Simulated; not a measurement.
# Does disorder add resistance in series? Mo(100) layers with 75 % Re

Two lengths of the disordered region are known. What area resistance does the third give?

**Method.** Plane waves with PAW datasets at their recommended cutoffs (420 eV for most), Fermi-Dirac smearing; ballistic transmission by layer matching. The area resistance is RA = A (h/2e²)(1/T − 1/N), with T the zone-mean transmission per spin and N the lead's channels, both averaged over a few energies near the Fermi level; for magnets each spin is taken apart, with h/e², and the two conduct in parallel. Lateral cell 2x2, PBE, a fresh random draw for each length.

Results; the value marked ? is to be predicted:

```
length (Å)  channels N  RA (fΩ m²)
      6.29       6.677       0.288
      12.6       6.740       0.437
      18.9       6.635           ?
```

**Fit on the rows shown.**

Ohm's law makes RA linear in the length: the slope is (0.437 − 0.288)/(12.6 − 6.29) = 0.0237 fΩ m² per Å, or 24 µΩ cm. Then 0.437 + 0.0237 × 6.29. Predicted: 0.586 fΩ m².

Check against the run:

0.493 fΩ m², so the prediction is 19 % too high. The three lengths together give 16 µΩ cm. Single draws scatter, and the lead's own channel count shifts by 1.6 % between the runs, which moves RA too; these runs don't part the causes of the miss, and leave the question open.

Caveats: The scatterers repeat sideways with the small cell. The slope is a raw one; a model of isotropic scattering puts it 1.08 times the bulk value over these lengths. Atoms sit unrelaxed on the host's lattice, and the pair may not mix at random in practice. Spin-orbit coupling is left out, which matters for Re.

Wall times in the study that this comes from, which may hold more runs than are used here (SCF and transmission, PBE, k-mesh 4×4×1, cutoff 420 eV), all on 4 threads of Arm Neoverse V2, shared host:

| formula | atoms | wall time |
| --- | --- | --- |
| Re3Mo11 | 56 | 5 min |
| ReMo2 | 72 | 14 min |
| Re9Mo13 | 88 | 21 min |

[Logs are printed without paths, hosts, clocks, repeated set-up lines and the standing remarks that a program may print on its own settings, such as how far it seeks lower states.]
